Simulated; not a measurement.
## GaH3 (model cell, started as ReO3 type), mode at q = (0, -0.5, -0.5) of 121.2i cm⁻¹, pattern of space group no. 127: energy from the parent against largest atomic shift, fitted and tested on a withheld row

System: GaH3 (model cell, started as ReO3 type), mode at q = (0, -0.5, -0.5) of 121.2i cm⁻¹, pattern of space group no. 127, 2 Ga and 6 H in the cell. Cell as run: a = 3.438, b = 4.861, c = 4.861 Å, angles 90.0, 90.0, 90.0°, 8 atoms. From the study “GaH3 (model cell, started as ReO3 type): a soft mode frozen in”.

Method: DFT LDA, scalar-relativistic, plane waves, PAW. Settings shared by all rows: cutoff 420 eV, Methfessel-Paxton occupations, smearing width 0.15 eV. How so shallow a well moves with the k mesh was not tested. Each path keeps the symmetry of its pattern, so a lower phase may lie along a pattern not tried. The q mesh stands for a supercell only 6.9 Å across, so branches between the solved wavevectors are rough. The starting cell was built on a prototype and not taken from a measurement, so the phase need not exist.

Computed values, one withheld:

```
largest atomic shift (Å)  energy from the parent (meV/atom)
                       0                              0.000
                    0.04                             -0.035
                    0.08                             -0.132
                    0.14                             -0.335
                    0.22                                  ?
                    0.32                              0.250
                    0.45                              4.148
```

Q: Fit the rows given and predict the energy from the parent at largest atomic shift = 0.22 Å.

**Law.** Measured from the parent, where it is zero, the energy is expanded in even powers of the amplitude, as for a mode whose two signs are alike. In symbols, E = c2 u² + c4 u⁴ + c6 u⁶, with energy from the parent in meV/atom.

**Fit.** Least squares on 5 rows gives c2 = -22.3315, c4 = 273.113 and c6 = -304.584.

```
largest atomic shift (Å)  computed      fit  computed − fit
                    0.04    -0.035  -0.0350          0.0000
                    0.08    -0.132  -0.1318         -0.0002
                    0.14    -0.335  -0.3351          0.0001
                    0.32     0.250   0.2500          0.0000
                    0.45     4.148   4.1480          0.0000
```

The quadratic term is negative, so the parent is unstable along this mode; the fit's minimum lies at u = 0.21 Å, 0.48 meV/atom down.

**Prediction.** At largest atomic shift = 0.22 Å the law predicts -0.4756 meV/atom. The computed value is -0.455 meV/atom, 0.0206 above the prediction. The row lies between fitted rows, so this is an interpolation.

Wall times in the study that this comes from, which may hold more runs than are used here (LDA, GaH3, cutoff 420 eV), all on 4 threads of Arm Neoverse V2, shared host:

| run | atoms | k-mesh | q-mesh | runs | wall time |
| --- | --- | --- | --- | --- | --- |
| SCF | 4 | 6×6×6 | – | 1 | 0.41 s |
| cell relaxation | 4 | 6×6×6 | – | 1 | 1.9 s |
| cell relaxation | 4 | 10×10×10 | – | 2 | 1.3 s each |
| DFPT phonons | 4 | 10×10×10 | – | 1 | 6.9 s |
| DFPT phonons | 4 | 10×10×10 | 2×2×2 | 1 | 29 s |
| SCF | 8 | 10×6×6 | – | 7 | 1.4 to 1.6 s each |

[Logs are printed without paths, hosts, clocks, repeated set-up lines and the standing remarks that a program may print on its own settings, such as how far it seeks lower states.]

[Hosts, paths, dates, database ids (printed as entryN), source tags and the programs' standing remarks are cut or masked in the printed files.]
